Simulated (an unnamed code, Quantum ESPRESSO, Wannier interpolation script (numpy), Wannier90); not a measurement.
# 1 ML Co on Mo(001), 1 substrate layers: anomalous Hall and Nernst conductivities from Wannier functions, part 3 of 3

How large a transverse current does the Berry curvature of 1 ML Co on Mo(001), 1 substrate layers drive, and how does it follow the filling?

Quantum ESPRESSO and Wannier90; PBE, plane waves, spinors with spin–orbit coupling; Wannier interpolation.

So far. Step 2 (Self-consistent run): The run ends ferromagnetic, in the typed pattern.

## Step 9: Berry-phase sums

Level of this step: Wannier interpolation of PBE plane-wave DFT on spinors with spin-orbit coupling, PseudoDojo norm-conserving fully relativistic potentials; rigid bands, intrinsic parts; majority spin along the axis (Wannier interpolation script (numpy)).

Now the model is summed over the zone. Several meshes show the convergence; the finer ones use the symmetry of the state to skip equivalent points.

A script takes Wannier90's subspace and gauge as they are, with no iterations of its own, and reads the exact spin matrices. Pairs of states closer than 0.02 eV are damped in the spin and orbital sums (the key broadening serves the optics alone). Meshes are rounded to multiples of the Wannier mesh, and the results are averaged over the point group, which imposes its zeros and equalities. The key l_leaves_out drops the listed p shells from the orbital operator. The cell holds 15.4 Å along the normal, vacuum included. Logs give S/cm of that cell; tables and results give the sheet's conductance, and components with a current or field along the normal have no meaning. The axis is that of the majority spin, which the programs print as a positive magnetization.

File berry.in:

```
seed = w
model = wannier90
reduce_mesh = true
fermi_energy = 0.08437
temperature = 200
threads = 2
electrons = 15
moments = 0.000 -0.000 0.421  0.000 -0.000 1.610
meshes = 52 52 1  112 112 1  168 168 1
outer_window = -5.33 33.53
frozen_window = -5.33 3.08
l_leaves_out = 2 5  # p shells of the metals
broadening = 0.05
plane = -0.5 -0.5 -0.0  1 0 0  0 1 0
plane_points = 61
node_window = 0.2
node_mesh = 14
```

Launch:

```bash
python berry.py berry.in
```

Log:

```text
Wannier interpolation of Berry-phase quantities

 bands 160, functions 36, k-points 16 (4 4 1), neighbours 6
 states in the outer window: 130 to 159; frozen: 20 to 24
 subspace: Omega_I = 30.9715 A^2 [...]; least singular value of the projections 1.30e-01; [...]; share on the trial orbitals 0.9342
 total spread 37.9826 A^2
   n      centre (A)                     spread (A^2)
   1    0.4083    0.2614    7.5725     1.2967
   2   -0.1893    0.4320    7.5801     1.2596
   3   -0.5572   -0.3358    6.2577     1.5137
   4   -0.3749    0.5081    6.2892     1.4760
   5    0.0080    0.6613    6.2604     1.5233
   6    0.6132    0.1200    6.2820     1.4763
[...]
sums are averaged over 8 operations of the point group (4 with time reversal)
 Fermi level of the model for 15 electrons at 200 K: 0.0332 eV (-51 meV from the typed one)
 model ready after 2 s

 anomalous Hall conductivity at the Fermi level (S/cm)
   mesh            T = 0: yz          zx          xy    |  T: yz          zx          xy       seconds   points summed
   52   52    1          0.0         0.0       -30.4  |         0.0         0.0       -32.4       3.1      2704
  112  112    1          0.0         0.0       -33.1  |         0.0         0.0       -31.9       2.2      1920
  168  168    1          0.0         0.0       -28.3  |         0.0         0.0       -31.5       4.6      4048
 mesh 52 52 1: spin Hall z:xy x:yz y:zx       7.9       5.7       4.2; orbital    1089.7    -242.8     470.5; Nernst   0.000   0.000   0.383
 mesh 112 112 1: spin Hall z:xy x:yz y:zx       9.8       5.6       4.8; orbital    1086.5    -242.8     472.9; Nernst   0.000   0.000   0.276
 mesh 168 168 1: spin Hall z:xy x:yz y:zx       9.5       5.6       4.8; orbital    1086.4    -242.7     472.6; Nernst   0.000   0.000   0.274
 largest part removed by the averaging on the shifted mesh 52 52 1 (noise of model and mesh): ahc 0, shc 3, ohc 15

 at the Fermi level, T = 200 K: states below 15.000, density of states 1.664 /eV a cell
 anomalous Nernst conductivity yz zx xy (A/(m K)):     0.000     0.000     0.274
 plasma energies xx yy zz (eV):    2.108    2.108    0.000
 spin moment of the model (muB):    0.000    0.000    2.406
 orbital moment about the atoms (muB):   0.0000   0.0000   0.0910
 spin Hall conductivity ((hbar/e) S/cm); rows current, columns field
   x         0.0        0.0        0.0
             0.0        0.0        5.6
             0.0       -4.8        0.0
   y         0.0        0.0       -5.6
             0.0        0.0        0.0
             4.8        0.0        0.0
   z         0.0        9.5        0.0
            -9.5        0.0        0.0
             0.0        0.0        0.0
 orbital (atom-centred) Hall conductivity ((hbar/e) S/cm); rows current, columns field
   x         0.0        0.0        0.0
             0.0        0.0     -242.7
             0.0     -472.6        0.0
   y         0.0        0.0      242.7
             0.0        0.0        0.0
           472.6        0.0        0.0
   z         0.0     1086.4        0.0
         -1086.4        0.0        0.0
             0.0        0.0        0.0
 Berry curvature dipole D_ab:   0.0000  -0.0024   0.0000   0.0024   0.0000   0.0000   0.0000   0.0000   0.0000

[...]
curvature map on 61 x 61 points: largest |Omega| x y z (A^2)        4.3        4.1       29.6

 touching points of neighbouring bands within 0.2 eV: 0 found (0 s; the search isn't exhaustive)
    k (fractional)              lower band  E-EF (eV)  Chern number

 done after 15 s
```

Wall time 15 s (2 threads of Arm Neoverse V2, shared host); peak memory 0.24 GiB.

Counting electrons on the dense mesh moves the Fermi energy by -51 meV from the typed one; the mesh and smearing of the self-consistent run and the miss of the model all enter. All sums of the script use the moved value.

The model follows the run's bands within 1.5 eV of the Fermi energy to 9.5 meV r.m.s. and 60 meV at worst, inside the 50 and 400 meV that were set as limits.

On the meshes from coarse to fine the Hall conductance at 200 K reads -0.129, -0.127 and -0.125 e²/h. The last step changes it by about 1 %, so at the Fermi energy the sum has settled for this model.

On the meshes from coarse to fine the spin Hall component z:xy at 200 K reads 0.031, 0.039 and 0.038 (hbar/e) e²/h. The value is small, and the last step changes it by about 0.001.

T = 200 K, mesh [168, 168, 1]. The anomalous Hall conductivity, xy by shift of the Fermi energy, zero at the neutral filling:

shift of the Fermi energy (eV), anomalous Hall conductivity, xy (e²/h) and a bar from the least value:
```
    -1.50      -0.04 #################
    -1.35      -0.56 #############
    -1.20      -1.79 ##
    -1.05      -0.21 ################
    -0.95      -0.55 #############
    -0.80      -1.00 #########
    -0.65      -0.35 ##############
    -0.50      -2.09 
    -0.35       1.54 ##############################
    -0.20       0.07 ##################
    -0.05      -0.03 #################
     0.00      -0.12 ################
     0.05      -0.26 ###############
     0.20      -0.73 ###########
     0.35      -0.57 #############
     0.50       0.22 ###################
     0.65      -1.30 #######
     0.80       0.38 ####################
     0.95       0.20 ###################
     1.05       0.04 ##################
     1.20       0.39 #####################
     1.35       1.22 ###########################
     1.50       0.57 ######################
```

T = 200 K, mesh [168, 168, 1]. Table of spin Hall conductivity, z:xy by shift of the Fermi energy, zero at the neutral filling:

```tsv
shift of the Fermi energy (eV)	spin Hall conductivity, z:xy ((hbar/e) e²/h)
-1.50	-0.042
-1.40	-0.151
-1.35	-0.104
-1.25	0.138
-1.20	0.013
-1.10	-0.257
-1.00	-0.044
-0.95	0.068
-0.85	0.101
-0.75	-0.061
-0.70	-0.279
-0.60	-0.234
-0.55	0.022
-0.45	0.375
-0.35	-0.543
-0.30	-0.095
-0.20	0.015
-0.10	0.002
-0.05	0.015
0.00	0.038
0.05	0.05
0.10	0.014
0.20	-0.082
0.30	0.336
0.35	0.479
0.45	0.021
0.55	-0.37
0.60	0.094
0.70	0.261
0.75	-0.017
0.85	0.013
0.95	-0.059
1.00	0.016
1.10	0.852
1.20	0.736
1.25	0.786
1.35	0.838
1.40	0.593
1.50	0.232
```

Sign(Ω) log10(1 + |Ω|/Å²), Ω along z of the filled states over k along [1.0, 0.0, 0.0] and k along [0.0, 1.0, 0.0].

Ten even steps from '_' (-0.91) to '@' (1.04), each cell a mean:
```
++++++++++++++**++++++++==++++++++----====++++++++++++++++++
++++++++++================++++++++----============++++++++++
++++++====--::----------::--++++::::--======----======++++++
++++====--::__++++--============----==++++++==..::--====++++
++++==--::____####==++++++++++========++++****____..::==++++
****========##@@##++**++++++========++******%%%%++======++**
****++++++++++**++==++**++========++****++++++****++====++**
++++++====++++**##++==++++========++++====****++==========++
======--====++++****++==================**++++====------====
====--..==++++++++++++============================--..==++==
++++======++++++++++========--------------==========++++++++
++========++++++++++========----------------========++++++++
======..--++++++++++========------====--============..==++==
==========++++++++++========----========++==========--======
++++++++++++++++++======================++**++++++========++
========++********++++++============++++++********++========
++++==--==++%%@@##**++================++++##@@@@++==----==++
++++==--::..__####++======++==========++++##%%____::----==++
++++======::..++**++============--====++****==::--====++++++
++++++++====::==++======::::++++--::==++++++==--==++++++++++
++++++++++++==++++++++====++++++++--====++++++==++++++++++++
++++++++++++++******++++==++++++++--======++++++++++++++++++
```
Columns: k along [1.0, 0.0, 0.0] from -0.5 to 0.5; rows upwards: k along [0.0, 1.0, 0.0] from -0.5 to 0.5.

## Step 10: Spin Hall conductivity by postw90

postw90 gives one component by its own formula, as a check of size and sign.

File w.win:

```
(the same file with)
berry = true
berry_task = shc
shc_method = qiao
berry_kmesh = 48 48 1
shc_alpha = 1
shc_beta = 2
shc_gamma = 3
kubo_adpt_smr = false
kubo_smr_fixed_en_width = 0.02
fermi_energy_min = -0.9156
fermi_energy_max = 1.0844
fermi_energy_step = 0.1
```

Launch:

```bash
OMP_NUM_THREADS=1 mpirun -n 2 postw90.x w > shc.out
```

Log:

```text
[excerpt: banners, tables of k-points and intermediate centres left out]
                                    SYSTEM
                                    ------
                              Lattice Vectors (Ang)
                    a_1     3.146830   0.000000   0.000000
                    a_2     0.000000   3.146830   0.000000
                    a_3     0.000000   0.000000  15.369124
                   Unit Cell Volume:     152.19335  (Ang^3)
                        Reciprocal-Space Vectors (Ang^-1)
                    b_1     1.996671   0.000000   0.000000
                    b_2     0.000000   1.996671   0.000000
                    b_3     0.000000   0.000000   0.408819
 *----------------------------------------------------------------------------*
 |   Site       Fractional Coordinate          Cartesian Coordinate (Ang)     |
 +----------------------------------------------------------------------------+
 | mo   1   0.00000   0.00000   0.45546   |    0.00000   0.00000   7.00001    |
 | co   1   0.50000   0.50000   0.54454   |    1.57342   1.57342   8.36912    |
 *----------------------------------------------------------------------------*
 *-------------------------------- POSTW90 -----------------------------------*
 |  Number of Wannier Functions               :                36             |
 |  Number of electrons per state             :                 1             |
 |  Scissor shift applied to conduction bands :             0.000             |
 |  Number of valence bands                   :       not defined             |
 |  Fermi energy     :      21 steps from   -0.916 to    1.084 eV             |
 |  Output verbosity (1=low, 5=high)          :                 1             |
 |  Timing Level (1=low, 5=high)              :                 1             |
[... cut ...]
 +----------------------------------------------------------------------------+
 | Completeness relation is fully satisfied [Eq. (B1), PRB 56, 12847 (1997)]  |
 +----------------------------------------------------------------------------+
 |                  b_k Vectors (Ang^-1) and Weights (Ang^2)                  |
 |                  ----------------------------------------                  |
 |            No.         b_k(x)      b_k(y)      b_k(z)        w_b           |
 |            ---        --------------------------------     --------        |
 +----------------------------------------------------------------------------+
 |                           b_k Directions (Ang^-1)                          |
 |                           -----------------------                          |
 |            No.           x           y           z                         |
 |            ---        --------------------------------                     |
 +----------------------------------------------------------------------------+
 Reading restart information from file w.chk :
 written on   at 23:13:28 ... done
 Reading overlaps from w.mmn in get_AA_R
 Reading spin matrices from w.spn in get_SS_R : Created
 Reading spin matrices from w.spn in get_SHC_R : Created
 Reading overlaps from w.mmn in get_SHC_R
 Properties calculated in module  b e r r y
   * Spin Hall Conductivity
     Qiao's SHC (Phys.Rev.B 98.214402)
     Fermi energy scan
 Calculation started
   k-points       wall      diff
 Interpolation grid: 48 48 1
 Using fixed smearing
       fixed smearing width    0.020 eV
 Output data files related to Spin Hall conductivity:
   * w-shc-fermiscan.dat
 All done: postw90 exiting
```

T = 0 K, mesh [48, 48, 1]. Table of spin Hall conductivity, z:xy by shift of the Fermi energy, zero at the Fermi energy typed for the model:

```tsv
shift of the Fermi energy (eV)	spin Hall conductivity, z:xy ((hbar/e) e²/h)
-1.000	0.089
-0.900	0.106
-0.800	-0.034
-0.700	-0.388
-0.600	-0.137
-0.500	0.35
-0.400	-0.714
-0.300	0.063
-0.200	0.09
-0.100	0.031
0.000	0.061
0.100	-0.052
0.200	0.303
0.300	0.426
0.400	0.553
0.500	-0.05
0.600	0.571
0.700	-0.075
0.800	0.048
0.900	0.117
1.000	0.519
```

The scan is centred on the Fermi energy typed for the model. At zero temperature and on this coarse mesh it is a rough check: at zero shift it gives 0.061 against 0.038 from the script's dense sum, whose Fermi energy is moved by -51 meV.

## Step 11: A check by hand

The log gives -31.5 S/cm for a cell 15.37 Å high. A sheet's conductance is that value times the height: -31.5 S/cm × 15.37×10⁻⁸ cm = -0.484×10⁻⁵ S. One quantum is e²/h = 3.874×10⁻⁵ S, so the sheet carries -0.125 e²/h, whatever the vacuum.

## Step 12: Results

| Quantity | Value |
| --- | --- |
| state | ferromagnetic |
| anomalous Hall conductivity at 200 K, σ_xy | -0.125 e²/h |
| anomalous Nernst conductivity at 200 K | 0.42 nA/K, in doubt |
| spin Hall conductivity z:xy (spin:current,field) at 200 K | 0.038 (hbar/e) e²/h |
| Wannier functions | 36, miss along the path 9.5 meV r.m.s. near the Fermi energy |

In words: At 200 K the intrinsic Hall conductivity of the sheet is -0.125 e²/h. The spin Hall conductivity z:xy is 0.038 (hbar/e) e²/h. In doubt: the Nernst value (not checked against a second model). A shift of the Fermi energy by ±0.1 eV moves the largest component between -0.485 and 0.102 e²/h, so doping, disorder or another functional can change it much. The curvature on the map reaches about 30 Å². In the results only the spin Hall component with the spin along the moments is given; where spin–orbit splittings are small, it also hangs on the damping of close pairs (0.02 eV here). Only the intrinsic part is computed; wherever there are carriers, scattering adds side-jump and skew parts of either sign. The typed magnetic state was kept; it was not shown to be the lowest, and a real sample may order otherwise. The atoms were not relaxed.

[Logs and program files are shortened in this print: banners, set-up blocks, solver, clock and traceback lines can be left out without a mark of their own.]

[Logs are printed without paths, hosts, clocks, repeated set-up lines and the standing remarks that a program may print on its own settings, such as how far it seeks lower states.]

[Hosts, paths, dates, database ids (printed as entryN), source tags and the programs' standing remarks are cut or masked in the printed files.]

[Where a cell is said to come from a database of computed structures, the database is the Materials Project.]

[Lattice constants of own cells that a recipe calls measured were typed without a cited source.]

[This study's Quantum ESPRESSO runs used version 7.5.]
